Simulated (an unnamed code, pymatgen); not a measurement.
# Powder indexing, worked

A single-phase powder gives the lines below with Cu Kα (mean) X-rays, λ = 1.54184 Å. Its formula is Na2RhN2. Its calculated density is 3.01 g/cm³.

Calculated pattern (pymatgen): kinematic powder X-ray diffraction, neutral independent atoms without anomalous dispersion, Lorentz-polarisation factor of an unpolarised beam without monochromator, no thermal factor. In this Laue class inequivalent planes fall at the same angle; a line is named by one strong member, which may differ between radiations. Listed are lines of intensity 1 or more between 5° and 80°.

```tsv
2θ (°)	I
17.889	37.4
21.516	100.0
28.119	65.0
36.233	2.8
37.727	60.4
42.047	26.5
42.529	44.0
43.842	13.5
47.708	15.8
53.305	5.6
55.605	1.6
58.138	16.9
59.190	10.4
60.316	17.4
62.365	14.4
68.111	9.1
69.155	4.7
71.067	5.8
71.409	17.7
73.372	9.3
79.663	1.9
```

Q: What are the crystal system, the lattice parameters and the possible space groups?

The lines index on hexagonal axes, where 1/d² = 4(h² + hk + k²)/(3a²) + l²/c². Least squares over the listed lines gives 4/(3a²) = 0.058628 and 1/c² = 0.040672 Å⁻².

| 2θ (°) | 1/d² obs | hkl | 1/d² calc |
| --- | --- | --- | --- |
| 17.889 | 0.04067 | 001 | 0.04067 |
| 21.516 | 0.05863 | 100 | 0.05863 |
| 28.119 | 0.09930 | 101 | 0.09930 |
| 36.233 | 0.16269 | 002 | 0.16269 |
| 37.727 | 0.17589 | 110 | 0.17588 |
| 42.047 | 0.21655 | 111 | 0.21656 |
| 42.529 | 0.22132 | 102 | 0.22132 |
| 43.842 | 0.23451 | 200 | 0.23451 |
| 47.708 | 0.27518 | 021 | 0.27518 |
| 53.305 | 0.33858 | 112 | 0.33857 |
| 55.605 | 0.36605 | 003 | 0.36605 |
| 58.138 | 0.39720 | 022 | 0.39720 |
| 59.190 | 0.41039 | 210 | 0.41040 |
| 60.316 | 0.42468 | 013 | 0.42468 |
| 62.365 | 0.45107 | 211 | 0.45107 |
| 68.111 | 0.52766 | 300 | 0.52765 |
| 69.155 | 0.54193 | 113 | 0.54193 |
| 71.067 | 0.56833 | 301 | 0.56832 |
| 71.409 | 0.57309 | 212 | 0.57309 |
| 73.372 | 0.60056 | 203 | 0.60056 |
| 79.663 | 0.69034 | 302 | 0.69034 |

Cell: a = 4.7689 Å, c = 4.9585 Å; volume 97.7 Å³.

In the true structure no condition holds for general hkl: the lattice is primitive. The space group sets no further condition on zones or rows. Absences alone leave P3, P-3, P312, P321, P3m1, P31m, P-31m, P-3m1, P6, P-6, P6/m, P622, P6mm, P-6m2, P-62m and P6/mmm; intensities must choose among them.

Z = ρV/(1.6605 M) = 3.01 × 97.7/(1.6605 × 176.90) = 1.00, so Z = 1.

The pattern was computed from this structure, Na2RhN2, P-3m1 (no. 164):

```csv
site,atom,x,y,z
1a,Rh,0,0,0
2d,Na,2/3,1/3,0.2117
2c,N,0,0,0.3782
```

The structure is made up (other elements in a known structure type) and was relaxed with DFT (PBE) in that symmetry; it need not be stable.

Run times and hardware (Na2RhN2), all on 4 threads of Arm Neoverse V2, shared host:

| program | run | level | atoms | k-mesh | cutoff | wall time |
| --- | --- | --- | --- | --- | --- | --- |
| pymatgen | X-ray powder pattern | – | – | – | – | 1.2 s |
| unnamed code | cell relaxation | PBE | 5 | 7×7×5 | 420 eV | 15 s |

[Logs are printed without paths, hosts, clocks, repeated set-up lines and the standing remarks that a program may print on its own settings, such as how far it seeks lower states.]

[A formula made up here can match a known compound.]
